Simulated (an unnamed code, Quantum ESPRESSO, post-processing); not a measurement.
# Charging Cu(111), 5 layers, part 4 of 5

Aim: potential against charge for Cu(111), 5 layers facing a metal electrode, and the capacitance that follows.

Quantum ESPRESSO 7.5; plane-wave DFT, PBE, GBRV ultrasoft pseudopotentials; geometry by the unnamed code with PAW datasets.

So far. Step 6 (Self-consistent run: charge 0.0085 e): The electrode's potential over the Fermi level goes from 4.776 to 5.716 eV, the far face's from 4.784 to 4.783 eV. Step 7 (Ground state: charge 0.0169 e): The electrode's potential over the Fermi level goes from 5.716 to 6.659 eV, the far face's from 4.783 to 4.792 eV.

### 8. SCF with pw.x: charge 0.0339 e

q5.in

```
&control
  prefix = 'q5'
  outdir = './out'
  pseudo_dir = './pseudo'
  calculation = 'scf'
  tprnfor = .true.
/
&system
  ibrav = 0
  nat = 5
  ntyp = 1
  ecutwfc = 40
  ecutrho = 200
  occupations = 'smearing'
  smearing = 'mv'
  degauss = 0.02
  assume_isolated = 'esm'
  esm_bc = 'bc3'
  tot_charge = 0.0339
/
&electrons
  conv_thr = 1e-08
  mixing_beta = 0.4
  electron_maxstep = 120
  mixing_mode = 'local-TF'
  startingpot = 'file'
/
ATOMIC_SPECIES
  Cu  63.5460  cu_pbe_v1.2.uspp.F.UPF
CELL_PARAMETERS angstrom
  2.55265548011376 0.00000000002887 0.00000000000000
  1.27632774003188 2.21066449290251 0.00000000000000
  0.00000000000000 0.00000000000000 23.33693788710000
ATOMIC_POSITIONS crystal
  Cu  0.666666666667 0.666666666667 -0.071494767323
  Cu  0.000000000000 0.000000000000 0.017815770477
  Cu  0.333333333333 0.333333333333 0.107126308177
  Cu  0.666666666667 0.666666666667 0.196436845877
  Cu  0.000000000000 0.000000000000 0.285747383677
K_POINTS automatic
  12 12 1 0 0 0
```

Command:

```bash
$ cp -r out/q4.save out/q5.save
$ OMP_NUM_THREADS=1 mpirun -n 4 pw.x -nk 4 -in q5.in > q5.out
```

Output:

```text
[banner, memory and clock lines left out]
Program PWSCF v.7.5 starts
[...]
Message from routine setup:
[...]
number of electrons       =        94.97
     number of Kohn-Sham states=           57
     kinetic-energy cutoff     =      40.0000  Ry
     charge density cutoff     =     200.0000  Ry
[...]
number of k points=    19  Marzari-Vanderbilt smearing, width (Ry)=  0.0200
[...]
Dense  grid:    42403 G-vectors     FFT dimensions: (  24,  24, 200)
[...]
The initial density is read from file :
[...]
negative rho (up, down):  7.153E-05 0.000E+00
     Starting wfcs are   65 randomized atomic wfcs
[...]
negative rho (up, down):  3.739E-04 0.000E+00
[...]
estimated scf accuracy    <       1.96572493 Ry
[...]
negative rho (up, down):  5.754E-04 0.000E+00
[...]
estimated scf accuracy    <       0.45365244 Ry
[...]
negative rho (up, down):  4.271E-04 0.000E+00
[...]
estimated scf accuracy    <       0.03140203 Ry
[...]
negative rho (up, down):  8.899E-05 0.000E+00
[...]
estimated scf accuracy    <       0.00788904 Ry
[...]
negative rho (up, down):  2.841E-06 0.000E+00
[...]
estimated scf accuracy    <       0.00620186 Ry
[...]
negative rho (up, down):  2.405E-08 0.000E+00
[...]
estimated scf accuracy    <       0.00440360 Ry
[...]
estimated scf accuracy    <       0.00056110 Ry
[...]
estimated scf accuracy    <       0.00015782 Ry
[...]
estimated scf accuracy    <       0.00018874 Ry
[...]
estimated scf accuracy    <       0.00043834 Ry
[...]
negative rho (up, down):  4.240E-08 0.000E+00
[...]
estimated scf accuracy    <       0.00023535 Ry
[...]
negative rho (up, down):  6.396E-07 0.000E+00
[...]
estimated scf accuracy    <       0.00002036 Ry
[...]
negative rho (up, down):  1.600E-05 0.000E+00
[...]
estimated scf accuracy    <       0.00001139 Ry
[...]
negative rho (up, down):  7.181E-05 0.000E+00
[...]
estimated scf accuracy    <       0.00001865 Ry
[...]
negative rho (up, down):  3.621E-05 0.000E+00
[...]
estimated scf accuracy    <       0.00000527 Ry
[...]
negative rho (up, down):  6.073E-05 0.000E+00
[...]
estimated scf accuracy    <       0.00000367 Ry
[...]
negative rho (up, down):  6.224E-05 0.000E+00
[...]
estimated scf accuracy    <       0.00000007 Ry
[...]
negative rho (up, down):  6.276E-05 0.000E+00
[...]
estimated scf accuracy    <       0.00000061 Ry
[...]
negative rho (up, down):  6.409E-05 0.000E+00
[...]
estimated scf accuracy    <       0.00000007 Ry
[...]
negative rho (up, down):  7.221E-05 0.000E+00
[...]
estimated scf accuracy    <       0.00000007 Ry
[...]
negative rho (up, down):  7.247E-05 0.000E+00
[...]
estimated scf accuracy    <       0.00000006 Ry
[...]
negative rho (up, down):  7.539E-05 0.000E+00
[...]
estimated scf accuracy    <       0.00000001 Ry
[...]
negative rho (up, down):  7.619E-05 0.000E+00
[...]
the Fermi energy is    -8.6020 ev
!    total energy              =   -2018.82428831 Ry
     estimated scf accuracy    <          5.3E-09 Ry
     smearing contrib. (-TS)   =       0.00007957 Ry
     internal energy E=F+TS    =   -2018.82436788 Ry
[...]
one-electron contribution = -159980.52035255 Ry
     hartree contribution      =   79961.96148682 Ry
     xc contribution           =    -193.96129818 Ry
     ewald contribution        =   78193.69579603 Ry
     convergence has been achieved in  23 iterations
     negative rho (up, down):  7.619E-05 0.000E+00
[...]
Total force =     0.001112     Total SCF correction =     0.001104
[...]
```

This step gave:

```
Fermi energy                                                   : -8.602 eV
vacuum line at the lower end of the cell, over the Fermi level : 4.784 eV
slope of the potential above                                   : 1.084 eV/Å
vacuum line at the upper end of the cell, over the Fermi level : 8.600 eV
```

The electrode's potential over the Fermi level goes from 6.659 to 8.600 eV, the far face's from 4.792 to 4.784 eV.

Gauss's law asks for a slope of 180.95 q/A = 1.087 eV/Å in the gap; the run gives 1.084.

Each curve counts from the Fermi level of its own run.

The potential energy (potential at -0.0169 e) oscillates, so the rows of the table below give means over windows of 2.1 Å about each position, cut where the curve ends. Its maxima inside the range that stand out by 2 % of the span (Å: eV): -0.6: -0.0650, 1.5: -0.0531, 3.5: -0.0143, 5.6: -0.0300, 8.9: 4.27. Its minima: -1.6: -24.0, 0.5: -24.1, 2.5: -24.0, 4.5: -24.3, 6.7: -24.1.

The runs together. Potential energy against z; means over each step:

| z (Å) | potential at -0.0169 e (eV) | potential at -0.0085 e (eV) | potential at 0 e (eV) | potential at 0.0085 e (eV) | potential at 0.0169 e (eV) | potential at 0.0339 e (eV) |
| --- | --- | --- | --- | --- | --- | --- |
| -10.62 | 4.78 | 4.78 | 4.78 | 4.78 | 4.79 | 4.78 |
| -8.52 | 4.78 | 4.78 | 4.78 | 4.78 | 4.79 | 4.78 |
| -6.42 | 4.77 | 4.78 | 4.78 | 4.78 | 4.79 | 4.78 |
| -4.32 | 4.65 | 4.65 | 4.66 | 4.66 | 4.67 | 4.66 |
| -2.22 | -8.16 | -8.15 | -8.15 | -8.15 | -8.14 | -8.16 |
| -0.12 | -10.1 | -10.1 | -10.1 | -10.1 | -10.1 | -10.1 |
| 1.98 | -9.99 | -9.99 | -9.99 | -9.99 | -9.99 | -10.0 |
| 4.08 | -10.1 | -10.1 | -10.1 | -10.1 | -10.1 | -10.1 |
| 6.18 | -9.94 | -9.94 | -9.94 | -9.94 | -9.94 | -9.94 |
| 8.28 | 2.71 | 2.80 | 2.89 | 2.99 | 3.10 | 3.33 |
| 10.38 | 3.64 | 4.19 | 4.77 | 5.36 | 5.96 | 7.20 |

### 9. Potential against charge, and the capacitance

This step gave:

```
mean capacitance (straight-line fit) : 2.554 μF/cm²
effective gap ε₀/C                   : 3.467 Å
```

Table of electrode's potential less the Fermi level by charge of the slab:

| charge of the slab (1e13 e/cm²) | electrode's potential less the Fermi level (eV) |
| --- | --- |
| -2.99 | 2.96 |
| -1.51 | 3.85 |
| 0.00 | 4.78 |
| 1.51 | 5.72 |
| 2.99 | 6.66 |
| 6.01 | 8.60 |

Differential capacitance against charge of the slab:

| charge of the slab (1e13 e/cm²) | differential capacitance (μF/cm²) |
| --- | --- |
| -2.25 | 2.66 |
| -0.75 | 2.61 |
| 0.75 | 2.57 |
| 2.25 | 2.53 |
| 4.50 | 2.49 |

### 10. SCF with pw.x: constant Fermi level -4.0 eV

GC-SCF turns the question round: the Fermi level is set (gcscf_mu, against the electrode) and the charge is found.

mu0.in is the input of step 8 with these lines changed:

```diff
@@ -1,3 +1,3 @@
 &control
-  prefix = 'q5'
+  prefix = 'mu0'
   outdir = './out'
@@ -18,10 +18,14 @@
   esm_bc = 'bc3'
-  tot_charge = 0.0339
+  lgcscf = .true.
+  gcscf_mu = -4.0
+  gcscf_conv_thr = 0.001
 /
 &electrons
-  conv_thr = 1e-08
-  mixing_beta = 0.4
-  electron_maxstep = 120
-  mixing_mode = 'local-TF'
-  startingpot = 'file'
+  conv_thr = 1e-09
+  mixing_beta = 0.2
+  electron_maxstep = 160
+  mixing_mode = 'TF'
+  diagonalization = 'rmm-davidson'
+  diago_rmm_conv = .false.
+  diago_full_acc = .true.
 /
```

Command:

```bash
$ OMP_NUM_THREADS=1 mpirun -n 4 pw.x -nk 4 -in mu0.in > mu0.out
```

Output:

```text
[banner, memory and clock lines left out]
Program PWSCF v.7.5 starts

          URL

     Message from routine iosys:
     eigenvalues have to be converged: diago_rmm_conv=.TRUE.
     Message from routine setup:
     using ibrav=0 with symmetry is DISCOURAGED, use correct ibrav instead

     G-vector sticks info

     bravais-lattice index     =            0
     lattice parameter (alat)  =       4.8238  a.u.
     unit-cell volume          =     888.7007 (a.u.)^3
     number of atoms/cell      =            5
     number of atomic types    =            1
     number of electrons       =        95.00
     number of Kohn-Sham states=           58
     kinetic-energy cutoff     =      40.0000  Ry
     charge density cutoff     =     200.0000  Ry
     scf convergence threshold =      1.0E-09
     mixing beta               =       0.2000
     number of iterations used =            8  TF        mixing
     Exchange-correlation= SLA  PW   PBE  PBE
                           (   1   4   3   4   0   0   0)

     Effective Screening Medium Method
     Boundary Conditions: Vacuum-Slab-Metal
     total charge in unit cell        =   0.0000
     grid points for fit at edges     =        4

     >>>>> Grand-Canonical SCF is activated <<<<<
     Initial Total Charge  =     0.000000 e
     Target Fermi Energy   =    -4.000000 eV
     Thr. of Fermi Energy  =     0.001000 eV
     Wave-shift of Kerker  =     0.400000 bohr^-1
     Wave-shift of Hartree =     1.500000 bohr^-1
     Mixing Rate of Fermi  =     0.050000

     celldm(1)=   4.823820  celldm(2)=   0.000000  celldm(3)=   0.000000
     celldm(4)=   0.000000  celldm(5)=   0.000000  celldm(6)=   0.000000

     crystal axes: (cart. coord. in units of alat)
               a(1) = (   1.000000   0.000000   0.000000 )
               a(2) = (   0.500000   0.866025   0.000000 )
               a(3) = (   0.000000   0.000000   9.142220 )

     reciprocal axes: (cart. coord. in units 2 pi/alat)
               b(1) = (  1.000000 -0.577350  0.000000 )
               b(2) = ( -0.000000  1.154701  0.000000 )
               b(3) = (  0.000000  0.000000  0.109383 )

     PseudoPot. # 1 for Cu read from file:
     ./pseudo/cu_pbe_v1.2.uspp.F.UPF
     Pseudo is Ultrasoft + core correction, Zval = 19.0
     Generated by new atomic code, or converted to UPF format
     Using radial grid of  867 points,  6 beta functions with:
                l(1) =   0
                l(2) =   0
                l(3) =   1
                l(4) =   1
                l(5) =   2
                l(6) =   2
     Q(r) pseudized with  8 coefficients,  rinner =    1.150   1.150   1.150
                                                       1.150   1.150

     atomic species   valence    mass     pseudopotential
     Cu               19.00    63.54600     Cu( 1.00)

[...]
4        Cu     tau(   4) = (   1.0000000   0.5773503   1.7958689  )
         5        Cu     tau(   5) = (   0.0000000   0.0000000   2.6123654  )

     number of k points=    19  Marzari-Vanderbilt smearing, width (Ry)=  0.0200
                       cart. coord. in units 2pi/alat
        k(    1) = (   0.0000000   0.0000000   0.0000000), wk =   0.0138889
        k(    2) = (  -0.0000000   0.0962250   0.0000000), wk =   0.0833333
        k(    3) = (  -0.0000000   0.1924501   0.0000000), wk =   0.0833333
        k(    4) = (  -0.0000000   0.2886751   0.0000000), wk =   0.0833333
        k(    5) = (  -0.0000000   0.3849002   0.0000000), wk =   0.0833333
        k(    6) = (  -0.0000000   0.4811252   0.0000000), wk =   0.0833333
        k(    7) = (   0.0000000  -0.5773503   0.0000000), wk =   0.0416667
        k(    8) = (   0.0833333   0.1443376   0.0000000), wk =   0.0833333
        k(    9) = (   0.0833333   0.2405626   0.0000000), wk =   0.1666667
        k(   10) = (   0.0833333   0.3367877   0.0000000), wk =   0.1666667
        k(   11) = (   0.0833333   0.4330127   0.0000000), wk =   0.1666667
        k(   12) = (   0.0833333  -0.6254628   0.0000000), wk =   0.1666667
        k(   13) = (   0.1666667   0.2886751   0.0000000), wk =   0.0833333
        k(   14) = (   0.1666667   0.3849002   0.0000000), wk =   0.1666667
        k(   15) = (   0.1666667  -0.6735753   0.0000000), wk =   0.1666667
        k(   16) = (   0.1666667  -0.5773503   0.0000000), wk =   0.0833333
        k(   17) = (   0.2500000  -0.7216878   0.0000000), wk =   0.0833333
        k(   18) = (   0.2500000  -0.6254628   0.0000000), wk =   0.1666667
        k(   19) = (   0.3333333  -0.5773503   0.0000000), wk =   0.0277778

     Dense  grid:    42403 G-vectors     FFT dimensions: (  24,  24, 200)

     Smooth grid:    30453 G-vectors     FFT dimensions: (  20,  20, 180)

     Initial potential from superposition of free atoms

     starting charge      90.0000, renormalised to      95.0000

     negative rho (up, down):  1.393E-04 0.000E+00
     Starting wfcs are   65 randomized atomic wfcs

     Self-consistent Calculation

     iteration #  1     ecut=    40.00 Ry     beta= 0.20
     Davidson diagonalization with overlap
     ethr =  1.00E-05,  avg # of iterations =105.1

     negative rho (up, down):  1.069E-05 0.000E+00

     total energy              =   -2006.93376403 Ry
     estimated scf accuracy    <      33.25124796 Ry

     total charge of GC-SCF    =       0.07054140 e
     the Fermi energy          =       2.55229023 eV
                        (error :       6.55229023 eV)

     iteration #  2     ecut=    40.00 Ry     beta= 0.20
     Davidson diagonalization with overlap
     ethr =  1.00E-05,  avg # of iterations = 79.4

     negative rho (up, down):  3.547E-04 0.000E+00

     total energy              =   -2012.27833230 Ry
     estimated scf accuracy    <       2.05704582 Ry

     total charge of GC-SCF    =      -0.00417610 e
     the Fermi energy          =     -17.52283026 eV
                        (error :      13.52283026 eV)

     iteration #  3     ecut=    40.00 Ry     beta= 0.20
     RMM-DIIS diagonalization
     c_bands: 10 eigenvalues not converged
[MPI's abort notice left out]

"abort". This may have caused other processes in the application to be
terminated by signals sent by prterun (as reported here).
```

The run ended with an error.

### 11. SCF with pw.x: constant Fermi level -3.0 eV

mu1.in is the input of step 10 with these lines changed:

```diff
@@ -1,3 +1,3 @@
 &control
-  prefix = 'mu0'
+  prefix = 'mu1'
   outdir = './out'
@@ -19,3 +19,3 @@
   lgcscf = .true.
-  gcscf_mu = -4.0
+  gcscf_mu = -3.0
   gcscf_conv_thr = 0.001
```

Command:

```bash
$ OMP_NUM_THREADS=1 mpirun -n 4 pw.x -nk 4 -in mu1.in > mu1.out
```

Output:

```text
[banner, memory and clock lines left out]
Program PWSCF v.7.5 starts

          URL

     Message from routine iosys:
     eigenvalues have to be converged: diago_rmm_conv=.TRUE.
     Message from routine setup:
     using ibrav=0 with symmetry is DISCOURAGED, use correct ibrav instead

     G-vector sticks info

     bravais-lattice index     =            0
     lattice parameter (alat)  =       4.8238  a.u.
     unit-cell volume          =     888.7007 (a.u.)^3
     number of atoms/cell      =            5
     number of atomic types    =            1
     number of electrons       =        95.00
     number of Kohn-Sham states=           58
     kinetic-energy cutoff     =      40.0000  Ry
     charge density cutoff     =     200.0000  Ry
     scf convergence threshold =      1.0E-09
     mixing beta               =       0.2000
     number of iterations used =            8  TF        mixing
     Exchange-correlation= SLA  PW   PBE  PBE
                           (   1   4   3   4   0   0   0)

     Effective Screening Medium Method
     Boundary Conditions: Vacuum-Slab-Metal
     total charge in unit cell        =   0.0000
     grid points for fit at edges     =        4

     >>>>> Grand-Canonical SCF is activated <<<<<
     Initial Total Charge  =     0.000000 e
     Target Fermi Energy   =    -3.000000 eV
     Thr. of Fermi Energy  =     0.001000 eV
     Wave-shift of Kerker  =     0.400000 bohr^-1
     Wave-shift of Hartree =     1.500000 bohr^-1
     Mixing Rate of Fermi  =     0.050000

     celldm(1)=   4.823820  celldm(2)=   0.000000  celldm(3)=   0.000000
     celldm(4)=   0.000000  celldm(5)=   0.000000  celldm(6)=   0.000000

     crystal axes: (cart. coord. in units of alat)
               a(1) = (   1.000000   0.000000   0.000000 )
               a(2) = (   0.500000   0.866025   0.000000 )
               a(3) = (   0.000000   0.000000   9.142220 )

     reciprocal axes: (cart. coord. in units 2 pi/alat)
               b(1) = (  1.000000 -0.577350  0.000000 )
               b(2) = ( -0.000000  1.154701  0.000000 )
               b(3) = (  0.000000  0.000000  0.109383 )

     PseudoPot. # 1 for Cu read from file:
     ./pseudo/cu_pbe_v1.2.uspp.F.UPF
     Pseudo is Ultrasoft + core correction, Zval = 19.0
     Generated by new atomic code, or converted to UPF format
     Using radial grid of  867 points,  6 beta functions with:
                l(1) =   0
                l(2) =   0
                l(3) =   1
                l(4) =   1
                l(5) =   2
                l(6) =   2
     Q(r) pseudized with  8 coefficients,  rinner =    1.150   1.150   1.150
                                                       1.150   1.150

     atomic species   valence    mass     pseudopotential
     Cu               19.00    63.54600     Cu( 1.00)

[...]
4        Cu     tau(   4) = (   1.0000000   0.5773503   1.7958689  )
         5        Cu     tau(   5) = (   0.0000000   0.0000000   2.6123654  )

     number of k points=    19  Marzari-Vanderbilt smearing, width (Ry)=  0.0200
                       cart. coord. in units 2pi/alat
        k(    1) = (   0.0000000   0.0000000   0.0000000), wk =   0.0138889
        k(    2) = (  -0.0000000   0.0962250   0.0000000), wk =   0.0833333
        k(    3) = (  -0.0000000   0.1924501   0.0000000), wk =   0.0833333
        k(    4) = (  -0.0000000   0.2886751   0.0000000), wk =   0.0833333
        k(    5) = (  -0.0000000   0.3849002   0.0000000), wk =   0.0833333
        k(    6) = (  -0.0000000   0.4811252   0.0000000), wk =   0.0833333
        k(    7) = (   0.0000000  -0.5773503   0.0000000), wk =   0.0416667
        k(    8) = (   0.0833333   0.1443376   0.0000000), wk =   0.0833333
        k(    9) = (   0.0833333   0.2405626   0.0000000), wk =   0.1666667
        k(   10) = (   0.0833333   0.3367877   0.0000000), wk =   0.1666667
        k(   11) = (   0.0833333   0.4330127   0.0000000), wk =   0.1666667
        k(   12) = (   0.0833333  -0.6254628   0.0000000), wk =   0.1666667
        k(   13) = (   0.1666667   0.2886751   0.0000000), wk =   0.0833333
        k(   14) = (   0.1666667   0.3849002   0.0000000), wk =   0.1666667
        k(   15) = (   0.1666667  -0.6735753   0.0000000), wk =   0.1666667
        k(   16) = (   0.1666667  -0.5773503   0.0000000), wk =   0.0833333
        k(   17) = (   0.2500000  -0.7216878   0.0000000), wk =   0.0833333
        k(   18) = (   0.2500000  -0.6254628   0.0000000), wk =   0.1666667
        k(   19) = (   0.3333333  -0.5773503   0.0000000), wk =   0.0277778

     Dense  grid:    42403 G-vectors     FFT dimensions: (  24,  24, 200)

     Smooth grid:    30453 G-vectors     FFT dimensions: (  20,  20, 180)

     Initial potential from superposition of free atoms

     starting charge      90.0000, renormalised to      95.0000

     negative rho (up, down):  1.393E-04 0.000E+00
     Starting wfcs are   65 randomized atomic wfcs

     Self-consistent Calculation

     iteration #  1     ecut=    40.00 Ry     beta= 0.20
     Davidson diagonalization with overlap
     ethr =  1.00E-05,  avg # of iterations =105.1

     negative rho (up, down):  6.861E-06 0.000E+00

     total energy              =   -2008.21812161 Ry
     estimated scf accuracy    <      32.03632991 Ry

     total charge of GC-SCF    =       0.06192396 e
     the Fermi energy          =       2.60229023 eV
                        (error :       5.60229023 eV)

     iteration #  2     ecut=    40.00 Ry     beta= 0.20
     Davidson diagonalization with overlap
     ethr =  1.00E-05,  avg # of iterations = 86.8

     negative rho (up, down):  3.426E-04 0.000E+00

     total energy              =   -2015.28652711 Ry
     estimated scf accuracy    <       1.28056260 Ry

     total charge of GC-SCF    =      -0.00263420 e
     the Fermi energy          =     -15.88386316 eV
                        (error :      12.88386316 eV)

     iteration #  3     ecut=    40.00 Ry     beta= 0.20
     RMM-DIIS diagonalization
     c_bands:  7 eigenvalues not converged
     c_bands:  7 eigenvalues not converged
[MPI's abort notice left out]

"abort". This may have caused other processes in the application to be
terminated by signals sent by prterun (as reported here).
```

The run ended with an error.

(Part 4 of 5 ends here.)

[Logs are printed without paths, hosts, clocks, repeated set-up lines and the standing remarks that a program may print on its own settings, such as how far it seeks lower states.]

[Hosts, paths, dates, database ids (printed as entryN), source tags and the programs' standing remarks are cut or masked in the printed files.]

[Maps of the electrostatic potential energy from the unnamed code leave out the sawtooth potential of an applied field or a dipole correction, so their vacuum need not be flat; planar profiles and work functions include it.]
